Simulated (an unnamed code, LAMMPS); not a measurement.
# Amorphous poly(phenylene vinylene) with methane (capped chains of 2 units) at 250 K (138 atoms): cheaper and dearer calculations compared, part 2 of 4

One fixed geometry of amorphous poly(phenylene vinylene) with methane (capped chains of 2 units) at 250 K (138 atoms) is solved on a ladder of settings. A setting counts as converged where the r.m.s. difference of forces stays under 1 % of the r.m.s. force.

unnamed code; Kohn-Sham DFT, PBE+D3(BJ), PAW (set soft_2), plane waves.

The cell: 60 C and 78 H. The network of contacts between molecules at the start is that of the classical potential that made the cell. The density was typed from a rule of thumb and may lie off the real one at this temperature. Only the Γ point is sampled in the main run, in a cell whose shortest periodic width is 11 Å.

So far. Step 4 (Dispersion off): Forces differ from the reference by 10 meV/Å r.m.s., 1.2 % of their size; the pressure by +0.82 GPa. Step 5 (Functional LDA (no dispersion)): Forces differ from the reference by 214 meV/Å r.m.s., 25 % of their size; the pressure by -1.4 GPa and the gap by -0.061 eV.

### 6. Support functions high

With localised support functions most steps grow linearly with size, though the diagonalisation grows faster unless the density matrix is cut; this run measures error and cost at this size.

This step: Kohn-Sham DFT, PBE+D3(BJ), PAW (set soft_2), localised support functions (high) (unnamed code).

File input.yaml:

```yaml
crystal:
  lattice:
    - [11.29937, 0.0, 0.0]
    - [0.0, 11.29937, 0.0]
    - [0.0, 0.0, 11.29937]
  atoms:
    [... the 138 atom lines of step 3 ...]
kpoints:
  mp_grid: { grid: [1, 1, 1] }
hamiltonian:
  xc: pbe
  dispersion: d3bj
scf:
  occupations: { method: fixed }
  eigensolver: { kind: { support_functions: { accuracy: high } } }
  max_iter: 150
output:
  forces: true
  stress: true
  populations: true
  dos:
    method: { smearing: { sigma: 0.08 } }
    de: 0.1
    projected: { site_lists: { C: [C], H: [H] } }
  eigenvalues: true
```

Run with:

```bash
dft run input.yaml --threads 4 --pin off --max-ram 8192MiB --backend cpu --events-out ev --progress --plain --runs-dir out
```

Output:

```text
Warning: scf.eigensolver.kind.support_functions: disabling space-group detection — the functions' gradient is summed over unrotated k-points, so no spatial operation reduces the k-mesh or symmetrises the density; time reversal is kept, so that k and −k are solved as one point where they differ and the mesh holds both, and exact exchange and, on two spinor components, a DFT+U term hold to it where the run has them: [...]
settings of this run that can trade accuracy for cost: scf.eigensolver.kind.support_functions [...]
[...]
Crystal: 138 atoms, lattice volume = 1442.656 Å³
Basis set: ecut = 420 eV, 28257 PW (Γ), exchange–correlation on 180×180×180 points (8 copies of the dense FFT grid, shifted against one another)
Bands: 191, of which v1, the nominal top of the filled ones, is band 159 counted from 1 (158 counted from 0)
Symmetry: 1 space group operations
k-points: 1
[...]
SCF iter   1: F=—  HF=-16353.021406 eV  |F-HF|=—  |Δ(HF+E_count)|=         —  Δρ=1.17e-1  dr2=2.38e2  ethr=1.00e-1
[...]
SCF iter  15: F=—  HF=-16308.802264 eV  |F-HF|=—  |Δ(HF+E_count)|=   1.99e-4  Δρ=5.86e-7  dr2=8.77e-9  ethr=1.42e-11  κ⁻¹=1.0e-5(r=7)
SCF iter  16: F=-16308.802396 eV  HF=-16308.802396 eV  |F-HF|=3.62e-10  |Δ(HF+E_count)|=   1.32e-4  Δρ=3.30e-7  dr2=2.42e-9  ethr=2.76e-12
SCF 1 converged in 16 iterations: F = -16308.803615 eV  dr2 = 2.42e-9
[...]
output.dos: on the support functions the solved levels are converged up to 4.863 eV from the Fermi level, so that the curves end at 4.330 eV, below the run's highest bands: a larger scf.n_extra_bands or scf.max_iter (beside forces or a stress its default or more) can extend them
SCF converged after 16 iterations
Stability not checked: this state was not tested for a lower state beside it, because the mixer in use, unlike msr1, does not test its closes by its own steps (another_mixer; see scf.mixing.algorithm and scf.lower_state_search)
Free energy (F): -16308.803615 eV
[...]
Internal energy: -16308.803615 eV  (E = F + TS)
E sigma→0 (E₀):  -16308.803615 eV
Fermi energy:    0.001117 eV
[...]
Σ components = -16308.803615   (vs F -16308.803615, Δ=0.00e0)
--- Forces (eV/Å), atoms counted from 1 ---
  atom   1  C      0.21844593    -0.76248803     0.03717280
  atom   2  C     -0.82608727    -2.08875313     0.60754983
  atom   3  C      0.11379106     1.07049897     0.84544408
  atom   4  C     -0.16194010    -1.80716504     0.57833328
[...]
atom 138  H      0.04162845    -0.38675357     0.02165967
  max |Σ_I F_I| component: 3.86e-4 eV/Å
--- Stress (GPa, compression-positive) ---
        3.257135      -0.059958      -1.357074
       -0.059960       3.681882       1.895642
       -1.357076       1.895643       1.821179
  P = ⅓ Tr σ = 2.9201 GPa (29.201 kbar)
--- Band table (eV) ---
[...]
--- Löwdin populations: 138 sites ---
  site symbol       q [e]
     0      C      4.4524
     1      C      3.9360
     2      C      4.1350
[...]
137      H      0.8104
  spilling = 0.012864 (of n_electrons = 318.000000)
[...]
```

The job ended after 4.6 min (4 threads of Arm Neoverse V1, shared host; peak memory 4.9 GiB).

The program notes that the band table was not solved further than the SCF left it and it switched symmetry off.

Keys that differ from the reference: support_functions.accuracy = "high" and scf.max_iter = 150.

Forces differ from the reference by 4.9 meV/Å r.m.s., 0.59 % of their size, within a tolerance of 1 %; the energy by -3.3 meV/atom and the pressure by -0.035 GPa. It took 4.6 min and 16 cycles; the reference's time can't be set against it, since the two runs asked for unlike analyses.

### 7. K-mesh 2×2×2

A denser mesh tests the sampling of the Brillouin zone.

This step: Kohn-Sham DFT, PBE+D3(BJ), PAW (set soft_2), plane waves (unnamed code).

input.yaml, the sections that differ from step 6:

```yaml
kpoints:
  mp_grid: { grid: [2, 2, 2] }
scf:
  occupations: { method: fixed }
output:
  forces: true
  stress: true
  populations: intrinsic
  dos:
    method: { smearing: { sigma: 0.08 } }
    de: 0.1
    projected: { site_lists: { C: [C], H: [H] } }
  eigenvalues: true
# crystal, hamiltonian: as in step 6
```

Output:

```text
[...]
Crystal: 138 atoms, lattice volume = 1442.656 Å³
Basis set: ecut = 420 eV, 28257 PW (Γ), exchange–correlation on 160×160×160 points (8 copies of the dense FFT grid, shifted against one another)
Bands: 297, of which v1, the nominal top of the filled ones, is band 159 counted from 1 (158 counted from 0)
Symmetry: 1 space group operations
[...]
k-points: 8
[...]
SCF iter   1: F=—  HF=-16308.363511 eV  |F-HF|=—  |Δ(HF+E_count)|=         —  Δρ=3.81e-3  dr2=2.87e-1  ethr=1.77e-3  ⟨swp⟩=5.0  Hψ=8221  notcnv=0  defer=1085
[...]
SCF iter   8: F=—  HF=-16308.347790 eV  |F-HF|=—  |Δ(HF+E_count)|=   9.54e-8  Δρ=4.27e-6  dr2=3.31e-7  ethr=1.50e-9  ⟨swp⟩=2.0  Hψ=2575  notcnv=0  defer=1070
SCF iter   9: F=-16308.347790 eV  HF=-16308.347790 eV  |F-HF|=1.35e-8  |Δ(HF+E_count)|=   1.77e-7  Δρ=1.79e-6  dr2=6.75e-8  ethr=3.14e-11  ⟨swp⟩=17.8  Hψ=18797  notcnv=0
SCF 1 converged in 9 iterations: F = -16308.347790 eV  dr2 = 6.75e-8
[...]
SCF converged after 9 iterations
Free energy (F): -16308.347790 eV
[...]
Internal energy: -16308.347790 eV  (E = F + TS)
E sigma→0 (E₀):  -16308.347790 eV
Fermi energy:    0.005828 eV
[...]
Σ components = -16308.347790   (vs F -16308.347790, Δ=0.00e0)
--- Forces (eV/Å), atoms counted from 1 ---
  atom   1  C      0.21350988    -0.75779948     0.04142365
  atom   2  C     -0.82650553    -2.09047497     0.60602454
  atom   3  C      0.11108328     1.06941713     0.85196189
  atom   4  C     -0.16031907    -1.81593825     0.57904545
[...]
atom 138  H      0.03727832    -0.37761504     0.02127601
  max |Σ_I F_I| component: 5.46e-5 eV/Å
--- Stress (GPa, compression-positive) ---
        3.295371      -0.064238      -1.362549
       -0.064240       3.714391       1.893221
       -1.362552       1.893221       1.844112
  P = ⅓ Tr σ = 2.9513 GPa (29.513 kbar)
--- Band table (eV; the first three rows and the last of 8) ---
[...]
--- intrinsic populations: 138 sites ---
  site symbol       q [e]
     0      C      4.5191
     1      C      3.9777
     2      C      4.1861
[...]
137      H      0.8220
  spilling = -0.000000 (of n_electrons = 318.000000)
```

The job ended after 2.7 min (4 threads; peak memory 5.6 GiB; 11 min of CPU time).

The program notes that it cut back its work space to fit the memory limit.

Forces differ from the reference by 2.6 meV/Å r.m.s., 0.31 % of their size, within a tolerance of 1 %. It took 2.7 min and 9 cycles; the reference's time can't be set against it, since the two runs asked for unlike analyses.

### 8. Support functions medium

The cell is solved in localised support functions.

This step: Kohn-Sham DFT, PBE+D3(BJ), PAW (set soft_2), localised support functions (medium) (unnamed code).

input.yaml, the sections that differ from step 7:

```yaml
kpoints:
  mp_grid: { grid: [1, 1, 1] }
scf:
  occupations: { method: fixed }
  eigensolver: { kind: { support_functions: { accuracy: medium } } }
  max_iter: 150
output:
  forces: true
  stress: true
  populations: true
  dos:
    method: { smearing: { sigma: 0.08 } }
    de: 0.1
    projected: { site_lists: { C: [C], H: [H] } }
  eigenvalues: true
# crystal, hamiltonian: as in step 7
```

Output:

```text
[...]
Crystal: 138 atoms, lattice volume = 1442.656 Å³
Basis set: ecut = 420 eV, 28257 PW (Γ), exchange–correlation on 160×160×160 points (8 copies of the dense FFT grid, shifted against one another)
Bands: 191, of which v1, the nominal top of the filled ones, is band 159 counted from 1 (158 counted from 0)
Symmetry: 1 space group operations
k-points: 1
[...]
SCF iter   1: F=—  HF=-16354.612075 eV  |F-HF|=—  |Δ(HF+E_count)|=         —  Δρ=1.16e-1  dr2=2.32e2  ethr=1.00e-1
[...]
SCF iter  11: F=—  HF=-16308.794433 eV  |F-HF|=—  |Δ(HF+E_count)|=   1.89e-3  Δρ=1.61e-5  dr2=7.94e-6  ethr=9.78e-9  κ⁻¹=1.2e-5(r=7)
SCF iter  12: F=-16308.795068 eV  HF=-16308.795067 eV  |F-HF|=2.10e-7  |Δ(HF+E_count)|=   6.34e-4  Δρ=7.76e-6  dr2=2.02e-6  ethr=2.50e-9
SCF 1 converged in 12 iterations: F = -16308.802208 eV  dr2 = 2.02e-6
[...]
SCF converged after 12 iterations
[...]
Free energy (F): -16308.802208 eV
[...]
Internal energy: -16308.802208 eV  (E = F + TS)
E sigma→0 (E₀):  -16308.802208 eV
Fermi energy:    0.001210 eV
[...]
Σ components = -16308.802208   (vs F -16308.802208, Δ=0.00e0)
--- Forces (eV/Å), atoms counted from 1 ---
  atom   1  C      0.21806812    -0.76245147     0.03618096
  atom   2  C     -0.82646471    -2.08869282     0.60742373
  atom   3  C      0.11389513     1.06947630     0.84639844
  atom   4  C     -0.16161351    -1.80788330     0.57810646
[...]
atom 138  H      0.04169400    -0.38638649     0.02179795
  max |Σ_I F_I| component: 1.12e-2 eV/Å
--- Stress (GPa, compression-positive) ---
        3.259835      -0.059530      -1.356849
       -0.059535       3.683883       1.894372
       -1.356840       1.894373       1.824182
  P = ⅓ Tr σ = 2.9226 GPa (29.226 kbar)
--- Band table (eV) ---
[...]
--- Löwdin populations: 138 sites ---
  site symbol       q [e]
     0      C      4.4524
     1      C      3.9359
     2      C      4.1351
[...]
137      H      0.8104
  spilling = 0.012865 (of n_electrons = 318.000000)
[...]
```

It took 89 s on 4 threads; peak memory 2 GiB; 5.7 min of CPU time.

Keys that differ from the reference: support_functions.accuracy = "medium" and scf.max_iter = 150.

Forces differ from the reference by 5.0 meV/Å r.m.s., 0.59 % of their size, within a tolerance of 1 %; the energy by -3.3 meV/atom and the pressure by -0.033 GPa. It took 89 s and 12 cycles; the reference's time can't be set against it, since the two runs asked for unlike analyses.

(Continued in part 3 of 4.)

[Logs are printed without paths, hosts, clocks, repeated set-up lines and the standing remarks that a program may print on its own settings, such as how far it seeks lower states.]

[Hosts, paths, dates, database ids (printed as entryN), source tags and the programs' standing remarks are cut or masked in the printed files.]
